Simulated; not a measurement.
# Settings and their price: Σ7 (111) twist boundary in Li (204 atoms)

The cell holds 204 atoms: 204 Li. Its edges and angles: a = 13.133 Å, b = 13.133 Å, c = 30.597 Å, α = 90.0°, β = 90.0°, γ = 120.0°. It derives from Li (bcc). Bcc Li (a = 3.51 Å); two grains turned against each other by 38.21 deg about [111]; 1 x 1 coincidence cells, 5 lattice periods a grain, two boundaries a cell, upper grain shifted by [0, 0] of the boundary cell and opened by 0.1 Å, one atom of each pair nearer than 2.28 Å removed; not relaxed, displaced by a Gaussian of 0.02 Å. Regions: lower grain, 105 atoms (105 Li); upper grain, 99 atoms (99 Li).

Geometry: as built.

Reference run: Kohn-Sham DFT, PBE, PAW (set soft_2), plane waves, cutoff 420 eV, k-mesh 2×2×1, cold smearing of 0.15 eV.

```
r.m.s. force component                           : 0.1782 eV/Å
pressure                                         : -0.7448 GPa
spacing of highest filled and lowest empty level : 0.0015 eV
SCF cycles                                       : 8
time                                             : 6 min on 8 threads of Arm Neoverse V1, shared host
```

Variants, in no order:
A. support functions high
B. Γ point alone
C. dispersion D3(BJ)+ATM
D. support functions medium

Q: Order the variants from the smallest to the largest r.m.s. change of the forces.

A, D, C, B.

```csv
variant,"Δ force, r.m.s. (meV/Å)",share of r.m.s. force (%)
A. support functions high,0.076,0.0428
D. support functions medium,1.63,0.914
C. dispersion D3(BJ)+ATM,2.46,1.38
B. Γ point alone,13.9,7.79
```

[Logs are printed without paths, hosts, clocks, repeated set-up lines and the standing remarks that a program may print on its own settings, such as how far it seeks lower states.]

[Hosts, paths, dates, database ids (printed as entryN), source tags and the programs' standing remarks are cut or masked in the printed files.]
